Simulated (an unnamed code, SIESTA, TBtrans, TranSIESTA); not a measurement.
# Pt(111) with the stacking steps - - -: electron transport, part 3 of 5

A study of how the conductance of Pt(111) with the stacking steps - - - changes with the level of theory. The current runs along the third cell vector; the first and last atoms are layers of the leads.

SIESTA 5.4.2, TranSIESTA 5.4.2, TBtrans 5.4.2 and the unnamed code; PBE, numerical atomic orbitals (DZP), PseudoDojo norm-conserving files converted to PSML; other levels are named step by step (the session's first sound run).

So far, transmission at the Fermi level: step 4 (transmission at zero bias, case PBE, DZP) 1.26; step 5 (unnamed code, PBE, case plane waves) 1.32. Also open channels of the lead: step 4 1.72.

## 6. The junction at zero bias, case two zetas on s and p semicore shells

This step: PBE, numerical atomic orbitals (DZP), PseudoDojo norm-conserving files converted to PSML; open system by non-equilibrium Green functions (TranSIESTA 5.4.2).

Changed here: two zetas on s and p semicore shells. A second zeta on the semicore shells lowers the energy and can shift d bands. The electrode was run again at this level first.

The input, DEV.fdf:

```
SystemLabel DEV
NumberOfAtoms 15
NumberOfSpecies 1
%block ChemicalSpeciesLabel
  1 78 Pt
%endblock ChemicalSpeciesLabel
LatticeConstant 1.0 Ang
%block LatticeVectors
  2.807214 0.000000 0.000000
  1.403607 2.431119 0.000000
  0.000000 0.000000 34.381209
%endblock LatticeVectors
AtomicCoordinatesFormat Ang
%block AtomicCoordinatesAndAtomicSpecies
  0.000000 0.000000 1.146040 1
  1.403607 0.810373 3.438121 1
  2.807214 1.620746 5.730201 1
  0.000000 0.000000 8.022282 1
  1.403607 0.810373 10.314363 1
  2.807214 1.620746 12.606443 1
  1.403607 0.810373 14.898524 1
  0.000000 0.000000 17.190604 1
  2.807214 1.620746 19.482685 1
  0.000000 0.000000 21.774765 1
  1.403607 0.810373 24.066846 1
  2.807214 1.620746 26.358927 1
  0.000000 0.000000 28.651007 1
  1.403607 0.810373 30.943088 1
  2.807214 1.620746 33.235168 1
%endblock AtomicCoordinatesAndAtomicSpecies
XC.Functional GGA
XC.Authors PBE
PAO.BasisSize DZP
PAO.EnergyShift 0.01 Ry
PAO.SplitNorm 0.15
Mesh.Cutoff 300 Ry
ElectronicTemperature 300 K
Spin non-polarized
MaxSCFIterations 200
SCF.MustConverge true
SCF.DM.Tolerance 0.002
SCF.H.Tolerance 0.03 eV
TS.SCF.DM.Tolerance 0.0001
TS.SCF.H.Tolerance 2.205e-04 Ry
SCF.Mixer.Method Pulay
SCF.Mixer.Weight 0.05
SCF.Mixer.History 10
WriteMullikenPop 1
%block PAO.Basis
Pt 4
  n=5 0 2
    0.0 0.0
  n=6 0 2 P 1
    0.0 0.0
  n=5 1 2
    0.0 0.0
  n=5 2 2
    0.0 0.0
%endblock PAO.Basis
%block kgrid.MonkhorstPack
  10 0 0 0.0
  0 10 0 0.0
  0 0 2 0.0
%endblock kgrid.MonkhorstPack
%block TS.Elecs
  Left
  Right
%endblock TS.Elecs
%block TS.Elec.Left
  HS ELEC.TSHS
  DM-init bulk
  chemical-potential Left
  semi-inf-direction -A3
  electrode-position 1
  bulk true
  Eta 0.0001 eV
  Out-of-core true
  tbt.Out-of-core false
%endblock TS.Elec.Left
%block TS.Elec.Right
  HS ELEC.TSHS
  DM-init bulk
  chemical-potential Right
  semi-inf-direction +A3
  electrode-position end -1
  bulk true
  Eta 0.0001 eV
  Out-of-core true
  tbt.Out-of-core false
%endblock TS.Elec.Right
%block TS.ChemPots
  Left
  Right
%endblock TS.ChemPots
%block TS.ChemPot.Left
  mu V/2
  contour.eq
    begin
      C-Left
      T-Left
    end
%endblock TS.ChemPot.Left
%block TS.Contour.C-Left
  part circle
  from -120.0 eV + V/2 to -10 kT + V/2
  points 40
  method g-legendre
%endblock TS.Contour.C-Left
%block TS.Contour.T-Left
  part tail
  from prev to inf
  points 10
  method g-fermi
%endblock TS.Contour.T-Left
%block TS.ChemPot.Right
  mu -V/2
  contour.eq
    begin
      C-Right
      T-Right
    end
%endblock TS.ChemPot.Right
%block TS.Contour.C-Right
  part circle
  from -120.0 eV - V/2 to -10 kT - V/2
  points 40
  method g-legendre
%endblock TS.Contour.C-Right
%block TS.Contour.T-Right
  part tail
  from prev to inf
  points 10
  method g-fermi
%endblock TS.Contour.T-Right
TS.Elecs.Neglect.Principal true
TS.Contours.Eq.Pole 2.5 eV
%block TS.Contours.nEq
  neq
%endblock TS.Contours.nEq
%block TS.Contour.nEq.neq
  part line
  from -|V|/2 - 5 kT to |V|/2 + 5 kT
  delta 0.02 eV
  method mid-rule
%endblock TS.Contour.nEq.neq
Diag.ParallelOverK true
SaveElectrostaticPotential true
DM.UseSaveDM true
SolutionMethod transiesta
TS.Voltage 0 eV
TS.SCF.dQ.Converge false
TS.Contours.nEq.Eta 0.005 eV
```

The run is started by

```bash
OMP_NUM_THREADS=1 mpirun -n 4 siesta DEV.fdf > semicore.scf0.out
```

The program printed:

```text
[...]
initatomlists: Number of atoms, orbitals, and projectors:     15   345   480
siesta: k-grid: Number of k-points = 116
ts: Voltage                                         =    0.0000 Volts
Attempting to read DM, EDM from TSDE file... Failed...
Attempting to read DM from file... Failed...
InitMesh: MESH = 30 x 30 x 360 = 324000
[...]
iscf     Eharris(eV)        E_KS(eV)     FreeEng(eV)     dDmax    Ef(eV) dHmax(eV)
[...]
ts-scf:   14   -60676.836142   -60676.854351   -60676.854351  0.000332 -3.227293  0.008750
[...]
ts-scf:   16   -60676.871780   -60676.873525   -60676.873525  0.000015 -3.227293  0.004710
ts-q:   161.634    53.635     0.366    53.635     0.365 -0.110E-03
ts-scf:   17   -60676.846702   -60676.860235   -60676.860235  0.000074 -3.227293  0.001991
[...]
SCF Convergence by DM+H criterion
max |DM_out - DM_in|         :     0.0000744801
max |H_out - H_in|      (eV) :     0.0019911943
     Q(TS) - Q(dev)          :    -0.0001096954
SCF cycle converged after 17 iterations
Total charge                  [Q]  :    269.99989
Excess charge                [dQ]  : -1.09695E-04
siesta:         Total =  -53289.695833
siesta:         Fermi =      -3.227293
Job completed
```

The open region is not held to a fixed charge; it ends 1.1e-4 electron under neutrality, which is small.

## 7. Transmission at zero bias, case two zetas on s and p semicore shells

This step: PBE, numerical atomic orbitals (DZP), PseudoDojo norm-conserving files converted to PSML; open system by non-equilibrium Green functions (TBtrans 5.4.2).

The input, TBT.fdf:

```
TS.Voltage 0 eV
%block TBT.k
  18 0 0 0.0
  0 18 0 0.0
  0 0 1 0.0
%endblock TBT.k
%block TBT.Contour.line
  from -1.02 eV to 1.02 eV
  delta 0.04 eV
  method mid-rule
%endblock TBT.Contour.line
TBT.T.Bulk true
TBT.DOS.Gf true
TBT.T.Eig 0
TBT.Elecs.Eta 0.0001 eV
%include DEV.fdf
```

The run is started by

```bash
OMP_NUM_THREADS=1 mpirun -n 4 tbtrans TBT.fdf > semicore.tbt0.out
```

The program printed:

```text
[set-up: chosen lines alone; mixer, timer, moment and ruler lines and repeats of a warning are left out throughout]
                           *  WELCOME TO TBtrans  *
reinit: Reading from file TBT.fdf
reinit: System Label: DEV
tbt: Number of transport k-points = 164
tbt: Electronic temperature (reference)             =  300.0000 K
tbt: No applied bias
tbt:           >> Electrodes <<
tbt: >> Left
tbt:   Chemical shift                               =    0.000000 eV
tbt:   Electronic temperature                       =  300.000000 K
[...]
tbt:   Electronic temperature                       =  300.000000 K
tbt:   Electrode self-energy imaginary Eta          =  0.1000E-03 eV
ts:              >> TBtrans contour <<
 Left principal cell is perfect!
 Right principal cell is perfect!
Region (9): [A]-device
  [ 4 -- 12 ]
  [ 1 -- 3 ]
  [ 4 -- 5 ]
  [ 13 -- 15 ]
  [ 11 -- 12 ]
Region (5): [TRI] device region
tbt: Estimated file size of DEV.TBT.nc: 11.113 MB
[...]
Currents (ensure entire Fermi function window):
Left -> Right, V [V] / I [A]:  0.00000     V /  0.00000     A
Left -> Right, V [V] / P [W]:  0.00000     V /  0.00000     W
```

One spin. Transmission against energy, zero at the Fermi level:

```
energy (eV)  transmission
     -1.000          1.37
     -0.920          1.31
     -0.880          1.28
     -0.800          1.22
     -0.720          1.20
     -0.640          1.18
     -0.600          1.26
     -0.520          1.36
     -0.440          1.37
     -0.360          1.38
     -0.320          1.38
     -0.240          1.57
     -0.160          1.49
     -0.120          1.40
     -0.040          1.40
      0.000          1.28
      0.040          1.24
      0.120         0.918
      0.160         0.835
      0.240         0.668
      0.320         0.595
      0.360         0.563
      0.440         0.545
      0.520         0.563
      0.600         0.580
      0.640         0.574
      0.720         0.562
      0.800         0.574
      0.880         0.577
      0.920         0.602
      1.000         0.605
```

The conductance is 1.28 G0, 1.5 % over that of the case PBE, DZP. Per area that is a resistance of 6.9e-4 Ω µm², or 0.192 fΩ m² once the contact resistance of the lead's 1.781 channels (thermal mean) is taken off.

## 8. Self-consistent junction, 0 V, case periodic cell

This step: PBE, numerical atomic orbitals (DZP), PseudoDojo norm-conserving files converted to PSML; periodic run of the junction (SIESTA 5.4.2).

Changed here: periodic cell. A periodic run needs no contour and no self-energies in its cycle; at zero bias it agrees with the open one where the leads screen well.

Edit DEV.fdf of step 6 so:

```diff
@@ -40,6 +40,4 @@
 SCF.MustConverge true
-SCF.DM.Tolerance 0.002
-SCF.H.Tolerance 0.03 eV
-TS.SCF.DM.Tolerance 0.0001
-TS.SCF.H.Tolerance 2.205e-04 Ry
+SCF.DM.Tolerance 0.0001
+SCF.H.Tolerance 0.001 eV
 SCF.Mixer.Method Pulay
@@ -48,13 +46,2 @@
 WriteMullikenPop 1
-%block PAO.Basis
-Pt 4
-  n=5 0 2
-    0.0 0.0
-  n=6 0 2 P 1
-    0.0 0.0
-  n=5 1 2
-    0.0 0.0
-  n=5 2 2
-    0.0 0.0
-%endblock PAO.Basis
 %block kgrid.MonkhorstPack
@@ -148,5 +135,3 @@
 DM.UseSaveDM true
-SolutionMethod transiesta
-TS.Voltage 0 eV
-TS.SCF.dQ.Converge false
-TS.Contours.nEq.Eta 0.005 eV
+SolutionMethod diagon
+TS.HS.Save true
```

The run is started by

```bash
OMP_NUM_THREADS=1 mpirun -n 4 siesta DEV.fdf > periodic.scf0.out
```

The program printed:

```text
[...]
initatomlists: Number of atoms, orbitals, and projectors:     15   285   480
siesta: k-grid: Number of k-points = 116
Attempting to read DM from file... Failed...
InitMesh: MESH = 30 x 30 x 360 = 324000
[...]
iscf     Eharris(eV)        E_KS(eV)     FreeEng(eV)     dDmax    Ef(eV) dHmax(eV)
[...]
scf:   22   -53287.052751   -53287.052750   -53287.119772  0.000035 -2.042431  0.004371
   scf:   23   -53287.052741   -53287.052746   -53287.119772  0.000073 -2.042654  0.002839
   scf:   24   -53287.052759   -53287.052753   -53287.119773  0.000056 -2.042659  0.002679
   scf:   25   -53287.052753   -53287.052753   -53287.119773  0.000048 -2.042763  0.000582
[...]
SCF Convergence by DM+H criterion
max |DM_out - DM_in|         :     0.0000481342
max |H_out - H_in|      (eV) :     0.0005823133
SCF cycle converged after 25 iterations
siesta:         Total =  -53287.052753
siesta:         Fermi =      -2.042763
Job completed
```

Counted from each run's Fermi level, the end layer's on-site energies lie 2.9e-4 eV from those of the bulk electrode, a small step on average.

## 9. T(E) at 0 V, case periodic cell

This step: PBE, numerical atomic orbitals (DZP), PseudoDojo norm-conserving files converted to PSML; Hamiltonian of the periodic cell between leads' self-energies (TBtrans 5.4.2).

Edit TBT.fdf of step 7 so:

```diff
@@ -1,2 +1,3 @@
 TS.Voltage 0 eV
+TBT.HS DEV.TSHS
 %block TBT.k
```

The run is started by

```bash
OMP_NUM_THREADS=1 mpirun -n 4 tbtrans TBT.fdf > periodic.tbt0.out
```

The program printed:

```text
[set-up: chosen lines alone; mixer, timer, moment and ruler lines and repeats of a warning are left out throughout]
                           *  WELCOME TO TBtrans  *
reinit: Reading from file TBT.fdf
reinit: System Label: DEV
tbt: Number of transport k-points = 164
tbt: Electronic temperature (reference)             =  300.0000 K
tbt: No applied bias
tbt:           >> Electrodes <<
tbt: >> Left
tbt:   Chemical shift                               =    0.000000 eV
tbt:   Electronic temperature                       =  300.000000 K
[...]
tbt:   Electronic temperature                       =  300.000000 K
tbt:   Electrode self-energy imaginary Eta          =  0.1000E-03 eV
ts:              >> TBtrans contour <<
 Left principal cell is perfect!
 Right principal cell is perfect!
Region (9): [A]-device
  [ 4 -- 12 ]
  [ 1 -- 3 ]
  [ 4 -- 5 ]
  [ 13 -- 15 ]
  [ 11 -- 12 ]
Region (5): [TRI] device region
tbt: Estimated file size of DEV.TBT.nc: 9.199 MB
[...]
Currents (ensure entire Fermi function window):
Left -> Right, V [V] / I [A]:  0.00000     V /  0.00000     A
Left -> Right, V [V] / P [W]:  0.00000     V /  0.00000     W
```

One spin. The transmission by energy, zero at the Fermi level:

energy (eV), transmission and a bar from the least value:
```
   -1.000       1.35 ########################
   -0.960       1.41 #########################
   -0.880       1.30 ######################
   -0.840       1.27 #####################
   -0.800       1.24 ####################
   -0.720       1.22 ####################
   -0.680       1.20 ###################
   -0.640       1.18 ###################
   -0.560       1.30 ######################
   -0.520       1.36 ########################
   -0.440       1.37 ########################
   -0.400       1.41 #########################
   -0.360       1.39 #########################
   -0.280       1.55 #############################
   -0.240       1.57 ##############################
   -0.200       1.54 #############################
   -0.120       1.38 ########################
   -0.080       1.41 #########################
   -0.040       1.36 ########################
    0.000       1.27 #####################
    0.040       1.23 ####################
    0.080       1.03 ##############
    0.120       0.90 ##########
    0.200       0.74 ######
    0.240       0.66 ###
    0.280       0.63 ##
    0.360       0.56 
    0.400       0.55 
    0.440       0.54 
    0.520       0.56 
    0.560       0.57 #
    0.640       0.58 #
    0.680       0.57 #
    0.720       0.56 #
    0.800       0.57 #
    0.840       0.57 #
    0.880       0.57 #
    0.960       0.59 #
    1.000       0.60 ##
```

The conductance is 1.27 G0, within 0.5 % of that of the case PBE, DZP. Per area that is a resistance of 7.0e-4 Ω µm², or 0.194 fΩ m² once the contact resistance of the lead's 1.758 channels (thermal mean) is taken off.

## 10. The junction at zero bias, case basis TZP

This step: PBE, numerical atomic orbitals (TZP), PseudoDojo norm-conserving files converted to PSML; open system by non-equilibrium Green functions (TranSIESTA 5.4.2).

Changed here: basis TZP. A smaller basis is cheaper as a rule and a larger one more complete; the conductance shows what that is worth. The electrode was run again at this level first.

Edit DEV.fdf of step 8 so:

```diff
@@ -32,3 +32,3 @@
 XC.Authors PBE
-PAO.BasisSize DZP
+PAO.BasisSize TZP
 PAO.EnergyShift 0.01 Ry
@@ -40,4 +40,6 @@
 SCF.MustConverge true
-SCF.DM.Tolerance 0.0001
-SCF.H.Tolerance 0.001 eV
+SCF.DM.Tolerance 0.002
+SCF.H.Tolerance 0.03 eV
+TS.SCF.DM.Tolerance 0.0001
+TS.SCF.H.Tolerance 2.205e-04 Ry
 SCF.Mixer.Method Pulay
@@ -135,3 +137,5 @@
 DM.UseSaveDM true
-SolutionMethod diagon
-TS.HS.Save true
+SolutionMethod transiesta
+TS.Voltage 0 eV
+TS.SCF.dQ.Converge false
+TS.Contours.nEq.Eta 0.005 eV
```

The run is started by

```bash
OMP_NUM_THREADS=1 mpirun -n 4 siesta DEV.fdf > tzp.scf0.out
```

The program printed:

```text
[...]
initatomlists: Number of atoms, orbitals, and projectors:     15   375   480
siesta: k-grid: Number of k-points = 116
ts: Voltage                                         =    0.0000 Volts
Attempting to read DM, EDM from TSDE file... Failed...
Attempting to read DM from file... Failed...
InitMesh: MESH = 30 x 30 x 360 = 324000
[...]
iscf     Eharris(eV)        E_KS(eV)     FreeEng(eV)     dDmax    Ef(eV) dHmax(eV)
[...]
ts-scf:   14   -60649.820469   -60649.811066   -60649.811066  0.000109 -3.315159  0.007992
[...]
ts-scf:   16   -60649.802067   -60649.806456   -60649.806456  0.000185 -3.315159  0.004821
ts-q:   161.434    53.435     0.566    53.435     0.565 -0.733E-04
ts-scf:   17   -60649.796716   -60649.801574   -60649.801574  0.000061 -3.315159  0.002573
[...]
SCF Convergence by DM+H criterion
max |DM_out - DM_in|         :     0.0000609943
max |H_out - H_in|      (eV) :     0.0025734601
     Q(TS) - Q(dev)          :    -0.0000733188
SCF cycle converged after 17 iterations
Total charge                  [Q]  :    269.99993
Excess charge                [dQ]  : -7.33188E-05
siesta:         Total =  -53288.372496
siesta:         Fermi =      -3.315159
Job completed
```

The open region is not held to a fixed charge; it ends 7.3e-5 electron under neutrality, which is small.

## 11. Transmission at zero bias, case basis TZP

This step: PBE, numerical atomic orbitals (TZP), PseudoDojo norm-conserving files converted to PSML; open system by non-equilibrium Green functions (TBtrans 5.4.2).

Edit TBT.fdf of step 9 so:

```diff
@@ -1,3 +1,2 @@
 TS.Voltage 0 eV
-TBT.HS DEV.TSHS
 %block TBT.k
```

The run is started by

```bash
OMP_NUM_THREADS=1 mpirun -n 4 tbtrans TBT.fdf > tzp.tbt0.out
```

The program printed:

```text
[set-up: chosen lines alone; mixer, timer, moment and ruler lines and repeats of a warning are left out throughout]
                           *  WELCOME TO TBtrans  *
reinit: Reading from file TBT.fdf
reinit: System Label: DEV
tbt: Number of transport k-points = 164
tbt: Electronic temperature (reference)             =  300.0000 K
tbt: No applied bias
tbt:           >> Electrodes <<
tbt: >> Left
tbt:   Chemical shift                               =    0.000000 eV
tbt:   Electronic temperature                       =  300.000000 K
[...]
tbt:   Electronic temperature                       =  300.000000 K
tbt:   Electrode self-energy imaginary Eta          =  0.1000E-03 eV
ts:              >> TBtrans contour <<
 Left principal cell is perfect!
 Right principal cell is perfect!
Region (9): [A]-device
  [ 4 -- 12 ]
  [ 1 -- 3 ]
  [ 4 -- 5 ]
  [ 13 -- 15 ]
  [ 11 -- 12 ]
Region (5): [TRI] device region
tbt: Estimated file size of DEV.TBT.nc: 12.071 MB
[...]
Currents (ensure entire Fermi function window):
Left -> Right, V [V] / I [A]:  0.00000     V /  0.00000     A
Left -> Right, V [V] / P [W]:  0.00000     V /  0.00000     W
```

One spin. Transmission against energy, zero at the Fermi level:

```
energy (eV)  transmission
     -1.000          1.35
     -0.960          1.41
     -0.880          1.30
     -0.840          1.27
     -0.800          1.23
     -0.720          1.21
     -0.680          1.20
     -0.640          1.18
     -0.560          1.32
     -0.520          1.36
     -0.440          1.37
     -0.400          1.41
     -0.360          1.38
     -0.280          1.54
     -0.240          1.58
     -0.200          1.53
     -0.120          1.40
     -0.080          1.40
     -0.040          1.36
      0.000          1.26
      0.040          1.22
      0.080          1.02
      0.120         0.899
      0.200         0.736
      0.240         0.660
      0.280         0.624
      0.360         0.559
      0.400         0.550
      0.440         0.543
      0.520         0.558
      0.560         0.569
      0.640         0.579
      0.680         0.567
      0.720         0.561
      0.800         0.572
      0.840         0.571
      0.880         0.573
      0.960         0.587
      1.000         0.602
```

The conductance is 1.26 G0, within 0.5 % of that of the case PBE, DZP. Per area that is a resistance of 7.0e-4 Ω µm², or 0.197 fΩ m² once the contact resistance of the lead's 1.758 channels (thermal mean) is taken off.

## 12. The junction at zero bias, case basis SZP

This step: PBE, numerical atomic orbitals (SZP), PseudoDojo norm-conserving files converted to PSML; open system by non-equilibrium Green functions (TranSIESTA 5.4.2).

Changed here: basis SZP. A smaller basis is cheaper as a rule and a larger one more complete; the conductance shows what that is worth. The electrode was run again at this level first.

Edit DEV.fdf of step 10 so:

```diff
@@ -32,3 +32,3 @@
 XC.Authors PBE
-PAO.BasisSize TZP
+PAO.BasisSize SZP
 PAO.EnergyShift 0.01 Ry
```

The run is started by

```bash
OMP_NUM_THREADS=1 mpirun -n 4 siesta DEV.fdf > szp.scf0.out
```

The program printed:

```text
[...]
initatomlists: Number of atoms, orbitals, and projectors:     15   195   480
siesta: k-grid: Number of k-points = 116
ts: Voltage                                         =    0.0000 Volts
Attempting to read DM, EDM from TSDE file... Failed...
Attempting to read DM from file... Failed...
InitMesh: MESH = 30 x 30 x 360 = 324000
[...]
iscf     Eharris(eV)        E_KS(eV)     FreeEng(eV)     dDmax    Ef(eV) dHmax(eV)
[...]
ts-scf:   10   -60627.824988   -60627.825428   -60627.825428  0.000025 -3.441976  0.008811
[...]
ts-scf:   12   -60627.846503   -60627.836382   -60627.836382  0.000152 -3.441976  0.010367
ts-q:   161.440    53.440     0.561    53.440     0.560  0.112E-03
ts-scf:   13   -60627.836688   -60627.836610   -60627.836610  0.000011 -3.441976  0.001706
[...]
SCF Convergence by DM+H criterion
max |DM_out - DM_in|         :     0.0000107253
max |H_out - H_in|      (eV) :     0.0017061806
     Q(TS) - Q(dev)          :     0.0001122783
SCF cycle converged after 13 iterations
Total charge                  [Q]  :    270.00011
Excess charge                [dQ]  :  1.12278E-04
siesta:         Total =  -53284.576712
siesta:         Fermi =      -3.441976
Job completed
```

The open region is not held to a fixed charge; it ends 1.1e-4 electron over neutrality, which is small.

[end of part 3 of 5]

[Logs are printed without paths, hosts, clocks, repeated set-up lines and the standing remarks that a program may print on its own settings, such as how far it seeks lower states.]

[Hosts, paths, dates, database ids (printed as entryN), source tags and the programs' standing remarks are cut or masked in the printed files.]

[The hand estimate by Mott's formula is printed only where it lies within 25 % of the full integral.]
